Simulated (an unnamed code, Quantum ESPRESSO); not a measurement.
# CO2 (Cmce): modes at Γ and the response to a field

Which modes does CO2 (Cmce) have at the zone centre?

Calculated with Quantum ESPRESSO 7.5; DFT LDA, scalar-relativistic, plane waves, GBRV ultrasoft pseudopotentials.

Most raw output is cut from this account.

## 1. The starting structure

The structure is orthorhombic, space group Cmce (No. 64). Conventional cell: a = 5.272 Å, b = 4.775 Å, c = 6.587 Å, α = 90.00°, β = 90.00°, γ = 90.00°. C has 2 O at 1.17 Å nearest. Nearest to O lie 1 C at 1.17 Å. Farther neighbours and most contacts between anions are not listed.

Coordinates:

```cif
data_structure
_symmetry_space_group_name_H-M 'P 1'
_symmetry_Int_Tables_number 1
_cell_length_a 3.5563
_cell_length_b 3.5563
_cell_length_c 6.5872
_cell_angle_alpha 90.000
_cell_angle_beta 90.000
_cell_angle_gamma 84.335
_cell_volume 82.91
loop_
_atom_site_label
_atom_site_type_symbol
_atom_site_fract_x
_atom_site_fract_y
_atom_site_fract_z
_atom_site_occupancy
C1 C 0.00000 0.00000 0.00000 1
C2 C 0.50000 0.50000 0.50000 1
O3 O 0.80651 0.19349 0.89184 1
O4 O 0.19349 0.80651 0.10816 1
O5 O 0.69349 0.30651 0.39184 1
O6 O 0.30651 0.69349 0.60816 1
```

## 2. A first look

A cheap run with smearing and empty bands tells whether the crystal has a gap, which decides between fixed occupations and smearing later on.

Input file probe.in:

```
 &control
    calculation='scf',
    prefix='x',
    outdir='./tmp',
    pseudo_dir='./pseudo',
    tprnfor=.true.,
    tstress=.true.,
    verbosity='high',
 /
 &system
    ibrav=0,
    nat=6,
    ntyp=2,
    ecutwfc=45.0,
    ecutrho=270.0,
    occupations='smearing',
    smearing='gaussian',
    degauss=0.01,
 /
 &electrons
    conv_thr=1.0d-07,
    mixing_beta=0.7,
    electron_maxstep=100,
 /
ATOMIC_SPECIES
 C      12.0110  C.upf
 O      15.9990  O.upf
CELL_PARAMETERS angstrom
     2.635911230   -2.387378120    0.000000000
     2.635911230    2.387378120    0.000000000
     0.000000000    0.000000000    6.587174910
ATOMIC_POSITIONS crystal
 C      0.000000000   0.000000000   0.000000000
 C      0.500000000   0.500000000   0.500000000
 O      0.806508570   0.193491430   0.891843390
 O      0.193491430   0.806508570   0.108156610
 O      0.693491430   0.306508570   0.391843390
 O      0.306508570   0.693491430   0.608156610
K_POINTS automatic
 6 6 4 0 0 0
```

The run is started by

```bash
> OMP_NUM_THREADS=1 mpirun -n 4 pw.x -nk 4 -in probe.in > probe.out
```

The job ended after 7.4 s (4 MPI ranks of Arm Neoverse V2, shared host).

This step gave:

| Property | Result |
| --- | --- |
| volume per atom | 13.82 Å³ |
| pressure | -2.183 GPa |
| gap on the k-mesh | 6.345 eV |

A gap of 6.3 eV opens on this mesh, so the crystal is taken as an insulator; the start stands at -2.2 GPa.

## 3. Relaxing the cell and atoms

The relaxation runs at a cutoff a fifth above that of the response, since stress converges more slowly with the basis than frequencies do. Forces and stress are brought to rest with tight thresholds.

Input file relax.in:

```
 &control
    calculation='vc-relax',
    prefix='x',
    outdir='./tmp',
    pseudo_dir='./pseudo',
    tprnfor=.true.,
    tstress=.true.,
    forc_conv_thr=2.0d-05,
    etot_conv_thr=1.0d-07,
    nstep=40,
 /
 &system
    ibrav=0,
    nat=6,
    ntyp=2,
    ecutwfc=54,
    ecutrho=324.0,
    occupations='fixed',
    nbnd=18,
 /
 &electrons
    conv_thr=1.0d-11,
    mixing_beta=0.7,
    electron_maxstep=100,
 /
 &ions
 /
 &cell
    press_conv_thr=0.2,
 /
ATOMIC_SPECIES
 C      12.0110  C.upf
 O      15.9990  O.upf
CELL_PARAMETERS angstrom
     2.635911230   -2.387378120    0.000000000
     2.635911230    2.387378120    0.000000000
     0.000000000    0.000000000    6.587174910
ATOMIC_POSITIONS crystal
 C      0.000000000   0.000000000   0.000000000
 C      0.500000000   0.500000000   0.500000000
 O      0.806508570   0.193491430   0.891843390
 O      0.193491430   0.806508570   0.108156610
 O      0.693491430   0.306508570   0.391843390
 O      0.306508570   0.693491430   0.608156610
K_POINTS automatic
 8 8 4 0 0 0
```

The run is started by

```bash
> OMP_NUM_THREADS=1 mpirun -n 4 pw.x -nk 4 -in relax.in > relax.out
```

Wall time 7.1 min (4 MPI ranks).

The run stopped without converging: the BFGS search stopped short of its thresholds.

## 4. Relaxation

The search is taken up again from its last cell, with wider thresholds.

Input file relax.in:

```
 &control
    calculation='vc-relax',
    prefix='x',
    outdir='./tmp',
    pseudo_dir='./pseudo',
    tprnfor=.true.,
    tstress=.true.,
    forc_conv_thr=1.0d-04,
    etot_conv_thr=1.0d-06,
    nstep=40,
 /
 &system
    ibrav=0,
    nat=6,
    ntyp=2,
    ecutwfc=54,
    ecutrho=324.0,
    occupations='fixed',
    nbnd=18,
 /
 &electrons
    conv_thr=1.0d-11,
    mixing_beta=0.7,
    electron_maxstep=100,
 /
 &ions
 /
 &cell
    press_conv_thr=0.5,
 /
ATOMIC_SPECIES
 C      12.0110  C.upf
 O      15.9990  O.upf
CELL_PARAMETERS angstrom
     2.559471743   -2.317205504    0.000000000
     2.559471743    2.317205504    0.000000000
     0.000000000    0.000000000    6.213663898
ATOMIC_POSITIONS crystal
 C      0.000000000   0.000000000   0.000000000
 C      0.500000000   0.500000000   0.500000000
 O      0.796425567   0.203574433   0.890615498
 O      0.203574433   0.796425567   0.109384502
 O      0.703574433   0.296425567   0.390615498
 O      0.296425567   0.703574433   0.609384502
K_POINTS automatic
 8 8 4 0 0 0
```

The job ended after 92 s (4 MPI ranks; 6.1 min of CPU time).

The steps of the relaxation:

| step | energy less that of the first step (eV) | largest force (eV/Å) | pressure (GPa) | volume (Å³) |
| --- | --- | --- | --- | --- |
| 1 | 0.0000 | 0.0091 | -0.07 | 73.70 |
| 2 | 0.0000 | 0.0015 | -0.09 | 73.68 |
| 3 | 0.0000 | 0.0023 | -0.08 | 73.64 |
| 4 | -0.0001 | 0.0020 | -0.07 | 73.58 |
| 5 | -0.0001 | 0.0017 | -0.05 | 73.50 |
| 6 | -0.0001 | 0.0014 | -0.02 | 73.37 |
| 7 | 0.0003 | 0.0015 | -0.02 | 73.37 |

| conventional cell, symmetrised | before | after | change |
| --- | --- | --- | --- |
| a (Å) | 5.119 | 5.112 | -0.1 % |
| b (Å) | 4.634 | 4.628 | -0.1 % |
| c (Å) | 6.214 | 6.202 | -0.2 % |
| volume (Å³/atom) | 12.28 | 12.23 | -0.5 % |

The relaxed structure:

```xyz
6
Lattice="2.5558 -2.3142 0.0000 2.5558 2.3142 0.0000 0.0000 0.0000 6.2020" Properties=species:S:1:pos:R:3 pbc="T T T"
C     0.0000    0.0000    0.0000
C     2.5558    0.0000    3.1010
O     2.5558   -1.3703    5.5228
O     2.5558    1.3703    0.6792
O     2.5558   -0.9438    2.4218
O     2.5558    0.9438    3.7802
```

The last row of the table of steps is pw.x's closing run on a basis chosen anew for the final cell, so its energy can jump.

Read from the output:

```
volume per atom   : 12.23 Å³
pressure          : -0.02200 GPa
gap on the k-mesh : 6.482 eV
```

The volume changes by -0.5 % from the cell with which this run began.

## 5. Self-consistent run for the response

The response is built on this ground state, so it is converged far tighter than an energy would need. With a gap, occupations are fixed, which also allows the response to an electric field.

Input file scf.in:

```
 &control
    calculation='scf',
    prefix='x',
    outdir='./tmp',
    pseudo_dir='./pseudo',
    tprnfor=.true.,
    tstress=.true.,
 /
 &system
    ibrav=0,
    nat=6,
    ntyp=2,
    ecutwfc=45.0,
    ecutrho=270.0,
    occupations='fixed',
    nbnd=18,
 /
 &electrons
    conv_thr=1.0d-12,
    mixing_beta=0.7,
    electron_maxstep=100,
 /
ATOMIC_SPECIES
 C      12.0110  C.upf
 O      15.9990  O.upf
CELL_PARAMETERS angstrom
     2.555845175   -2.314156801    0.000000000
     2.555845175    2.314156801    0.000000000
     0.000000000    0.000000000    6.202040703
ATOMIC_POSITIONS crystal
 C      0.000000000   0.000000000   0.000000000
 C      0.500000000   0.500000000   0.500000000
 O      0.796079432   0.203920568   0.890483439
 O      0.203920568   0.796079432   0.109516561
 O      0.703920568   0.296079432   0.390483439
 O      0.296079432   0.703920568   0.609516561
K_POINTS automatic
 8 8 4 0 0 0
```

The run is started by

```bash
> OMP_NUM_THREADS=1 mpirun -n 4 pw.x -nk 4 -in scf.in > scf.out
```

It took 21 s on 4 MPI ranks.

This step gave:

- pressure: 0.02233 GPa
- gap on the k-mesh: 6.481 eV

The cell stands at 0.022 GPa, close enough for phonons.

## 6. Linear response at Γ

At q = 0 one unit cell holds all displacements; symmetry groups them into irreducible representations that are solved one by one. The response to a field gives ε∞ and the Born charges, which polar modes need.

Input file ph.in:

```
phonons
 &inputph
    prefix='x',
    outdir='./tmp',
    fildyn='g.dyn',
    tr2_ph=1.0d-18,
    epsil=.true.,
 /
0.000000000000 0.000000000000 0.000000000000
```

The run is started by

```bash
> OMP_NUM_THREADS=1 mpirun -n 4 ph.x -nk 4 -in ph.in > ph.out
```

It took 11 min on 4 MPI ranks.

This step gave:

| Property | Result |
| --- | --- |
| miss of the charge sum rule | 0.009540 e |
| largest acoustic frequency at the zone centre before the sum rule | -12.73 cm⁻¹ |
| highest optical zone-centre mode (no LO-TO term) | 2459 cm⁻¹ |
| lowest optical zone-centre mode | 66.58 cm⁻¹ |
| mean high-frequency dielectric constant | 2.220 |
| largest Born charge in size (third of the trace) | 1.550 e |

Born charge (rows field, columns displacement), before the sum rule (e), principal values of the symmetric part by kind of site:

| atom | atoms with these values | low | middle | high | mean |
| --- | --- | --- | --- | --- | --- |
| C1 | 2 | 0.73 | 0.93 | 2.99 | 1.55 |
| O3 | 4 | -1.57 | -0.39 | -0.37 | -0.78 |

In full for O3:

```
-0.37  0.00  0.00
 0.00 -1.15  0.50
 0.00  0.64 -0.81
```

High-frequency dielectric tensor:

```
1.90 0.00 0.00
0.00 2.51 0.00
0.00 0.00 2.25
```

The acoustic modes at Γ come out as far as 12.7 cm⁻¹ from zero, where they should vanish, a sizeable error of basis and grid; the Born charges miss their sum rule by 0.0095 e, which is good.

## 7. Zone-centre analysis

A rigid shift of the crystal must cost nothing, but grids and finite bases break this; the acoustic sum rule is imposed before the matrix is diagonalised again. With Born charges the intensities follow, and the static dielectric tensor.

Input file dynmat.in:

```
 &input
    fildyn='g.dyn',
    asr='crystal',
    fileig='dynmat.eig',
    lperm=.true.,
 /
```

The run is started by

```bash
> dynmat.x -in dynmat.in > dynmat.out
```

Elapsed: 0.47 s, on 1 thread.

Numbers from this step:

```yaml
mean_static_dielectric_constant: 2.526
```

Unit eigenvectors of the mass-weighted matrix after the sum rule; no LO-TO term. The modes at Γ (shares of kinetic energy by element, %):

| mode | frequency (cm⁻¹) | C % | O % |
| --- | --- | --- | --- |
| 1 | 0.0 | 27 | 73 |
| 2 | 0.0 | 27 | 73 |
| 3 | 0.0 | 27 | 73 |
| 4 | 66.6 | 27 | 73 |
| 5 | 117.6 | 27 | 73 |
| 6 | 133.2 | 28 | 72 |
| 7 | 137.9 | 0 | 100 |
| 8 | 157.3 | 0 | 100 |
| 9 | 163.0 | 0 | 100 |
| 10 | 176.0 | 0 | 100 |
| 11 | 620.6 | 73 | 27 |
| 12 | 623.1 | 72 | 28 |
| 13 | 626.0 | 73 | 27 |
| 14 | 628.2 | 73 | 27 |
| 15 | 1369.8 | 0 | 100 |
| 16 | 1370.2 | 0 | 100 |
| 17 | 2422.7 | 73 | 27 |
| 18 | 2459.0 | 73 | 27 |

Displacements in mode 4 (66.6 cm⁻¹), the largest set to 1:
```
C1   0.99  0.00  0.00
C2  -0.99  0.00  0.00
O3   1.00  0.00  0.00
O4   1.00  0.00  0.00
O5  -1.00  0.00  0.00
O6  -1.00  0.00  0.00
```

Displacements in mode 17 (2422.7 cm⁻¹), the largest set to 1:
```
C1   0.00  1.00 -0.72
C2   0.00 -1.00 -0.72
O3   0.00 -0.37  0.27
O4   0.00 -0.37  0.27
O5   0.00  0.37  0.27
O6   0.00  0.37  0.27
```

Degenerate modes summed, no LO-TO term. Lines of the infrared spectrum (strongest = 100):

| position (cm⁻¹) | lines merged | IR intensity, relative |
| --- | --- | --- |
| 67 | 1 | 0.0 |
| 118 | 1 | 0.1 |
| 133 | 1 | 0.1 |
| 138 | 1 | 0.0 |
| 157 | 1 | 0.0 |
| 163 | 1 | 0.0 |
| 176 | 1 | 0.0 |
| 621 | 1 | 10 |
| 623 | 1 | 8.4 |
| 626 | 1 | 7.1 |
| 628 | 1 | 0.0 |
| 1370 | 2 | 0.0 |
| 2423 | 1 | 64 |
| 2459 | 1 | 100 |

Static dielectric tensor (ions relaxed, fixed cell):

```
2.12 0.00 0.00
0.00 2.90 0.00
0.00 0.00 2.56
```

The rule moves no optical mode by more than 0.1 cm⁻¹.

## 8. Sum rules set otherwise (asr no)

Without the rule the raw error of the acoustic modes shows.

Input file dynmat.in:

```
 &input
    fildyn='g.dyn',
    asr='no',
    fileig='dynmat.eig',
    lperm=.true.,
 /
```

The run is started by

```bash
> dynmat.x -in dynmat.in > dynmat.out
```

The job ended after 0.47 s (1 thread).

Zone-centre frequencies as printed; negative means imaginary. Modes:

| mode | frequency (cm⁻¹) |
| --- | --- |
| 1 | -12.73 |
| 2 | -12 |
| 3 | -9.45 |
| 4 | 66.58 |
| 5 | 117.6 |
| 6 | 133.2 |
| 7 | 137.9 |
| 8 | 157.3 |
| 9 | 163 |
| 10 | 176 |
| 11 | 620.6 |
| 12 | 623.1 |
| 13 | 626 |
| 14 | 628.2 |
| 15 | 1370 |
| 16 | 1370 |
| 17 | 2423 |
| 18 | 2459 |

Against the first rule no mode moves by more than 12.8 cm⁻¹.

## 9. Sum rules set otherwise: a sum rule for molecules or wires on a crystal

This rule also removes rotations, which suits molecules and not a crystal; it is tried to see the harm.

Input file dynmat.in:

```
 &input
    fildyn='g.dyn',
    asr='zero-dim',
    fileig='dynmat.eig',
    lperm=.true.,
 /
```

The run is started by

```bash
> dynmat.x -in dynmat.in > dynmat.out
```

Elapsed: 0.47 s, on 1 thread.

The run ended normally, but on settings that are not sound.

The fault: a sum rule for molecules or wires on a crystal; 3 optical modes are projected out to zero frequency, as if they were rotations.

For a crystal the rule has to be 'simple' or 'crystal'.

Zone-centre frequencies as printed; negative means imaginary. Modes:

| mode | frequency (cm⁻¹) |
| --- | --- |
| 1 | 0 |
| 2 | 0 |
| 3 | 0 |
| 4 | 0 |
| 5 | 0 |
| 6 | 0 |
| 7 | 83.8 |
| 8 | 131.6 |
| 9 | 139.5 |
| 10 | 160.4 |
| 11 | 391.9 |
| 12 | 577 |
| 13 | 624.5 |
| 14 | 624.6 |
| 15 | 1273 |
| 16 | 1370 |
| 17 | 1957 |
| 18 | 2443 |

## 10. The LO-TO splitting (1 0 0)

A longitudinal polar mode sets up a macroscopic field that stiffens it; the term hangs on the direction from which q goes to zero.

Input file dynmat.in:

```
 &input
    fildyn='g.dyn',
    asr='crystal',
    fileig='dynmat.eig',
    q(1)=1.0,
    q(2)=0.0,
    q(3)=0.0,
 /
```

The run is started by

```bash
> dynmat.x -in dynmat.in > dynmat.out
```

Run time: 0.47 s. Hardware: 1 thread.

This step gave:

| Property | Result |
| --- | --- |
| highest mode moved by the LO-TO term | 654.8 cm⁻¹ |

Zone-centre frequencies as printed; negative means imaginary. Modes:

| mode | frequency (cm⁻¹) |
| --- | --- |
| 1 | 0 |
| 2 | 0 |
| 3 | 0 |
| 4 | 66.58 |
| 5 | 117.6 |
| 6 | 133.2 |
| 7 | 137.9 |
| 8 | 157.3 |
| 9 | 163 |
| 10 | 176 |
| 11 | 623.1 |
| 12 | 626 |
| 13 | 628.2 |
| 14 | 654.8 |
| 15 | 1370 |
| 16 | 1370 |
| 17 | 2423 |
| 18 | 2459 |

The field moves one mode, from 621 to 655 cm⁻¹; the others stay.

## 11. Modes along a direction of q (0 0 1)

Input file dynmat.in:

```
 &input
    fildyn='g.dyn',
    asr='crystal',
    fileig='dynmat.eig',
    q(1)=0.0,
    q(2)=0.0,
    q(3)=1.0,
 /
```

The run is started by

```bash
> dynmat.x -in dynmat.in > dynmat.out
```

The job ended after 0.47 s (1 thread).

Read from the output:

```yaml
highest_mode_moved_by_the_lo_to_term: 2473 cm⁻¹
```

Zone-centre frequencies as printed; negative means imaginary. Modes:

| mode | frequency (cm⁻¹) |
| --- | --- |
| 1 | 0 |
| 2 | 0 |
| 3 | 0 |
| 4 | 66.58 |
| 5 | 119.1 |
| 6 | 133.2 |
| 7 | 137.9 |
| 8 | 157.3 |
| 9 | 163 |
| 10 | 176 |
| 11 | 620.6 |
| 12 | 623.1 |
| 13 | 628.2 |
| 14 | 646.4 |
| 15 | 1370 |
| 16 | 1370 |
| 17 | 2459 |
| 18 | 2473 |

The field moves 3 modes; the highest of them now lies at 2473 cm⁻¹, where the highest that moved away lay at 2423.

## 12. Modes along a direction of q (1 1 1)

Input file dynmat.in:

```
 &input
    fildyn='g.dyn',
    asr='crystal',
    fileig='dynmat.eig',
    q(1)=1.0,
    q(2)=1.0,
    q(3)=1.0,
 /
```

The run is started by

```bash
> dynmat.x -in dynmat.in > dynmat.out
```

The job ended after 0.47 s (1 thread).

This step gave:

- highest mode moved by the LO-TO term: 2493 cm⁻¹

Zone-centre frequencies as printed; negative means imaginary. Modes:

| mode | frequency (cm⁻¹) |
| --- | --- |
| 1 | 0 |
| 2 | 0 |
| 3 | 0 |
| 4 | 66.58 |
| 5 | 118.1 |
| 6 | 133.8 |
| 7 | 137.9 |
| 8 | 157.3 |
| 9 | 163 |
| 10 | 176 |
| 11 | 621.7 |
| 12 | 624.9 |
| 13 | 628.2 |
| 14 | 647.7 |
| 15 | 1370 |
| 16 | 1370 |
| 17 | 2431 |
| 18 | 2493 |

The field moves 7 modes; the highest of them now lies at 2493 cm⁻¹, where the highest that moved away lay at 2459.

(Part 1 of 2 ends here.)

[Host names and launcher messages were left out of these logs when they were recorded.]

[Logs are printed without paths, hosts, clocks, repeated set-up lines and the standing remarks that a program may print on its own settings, such as how far it seeks lower states.]

[Hosts, paths, dates, database ids (printed as entryN), source tags and the programs' standing remarks are cut or masked in the printed files.]
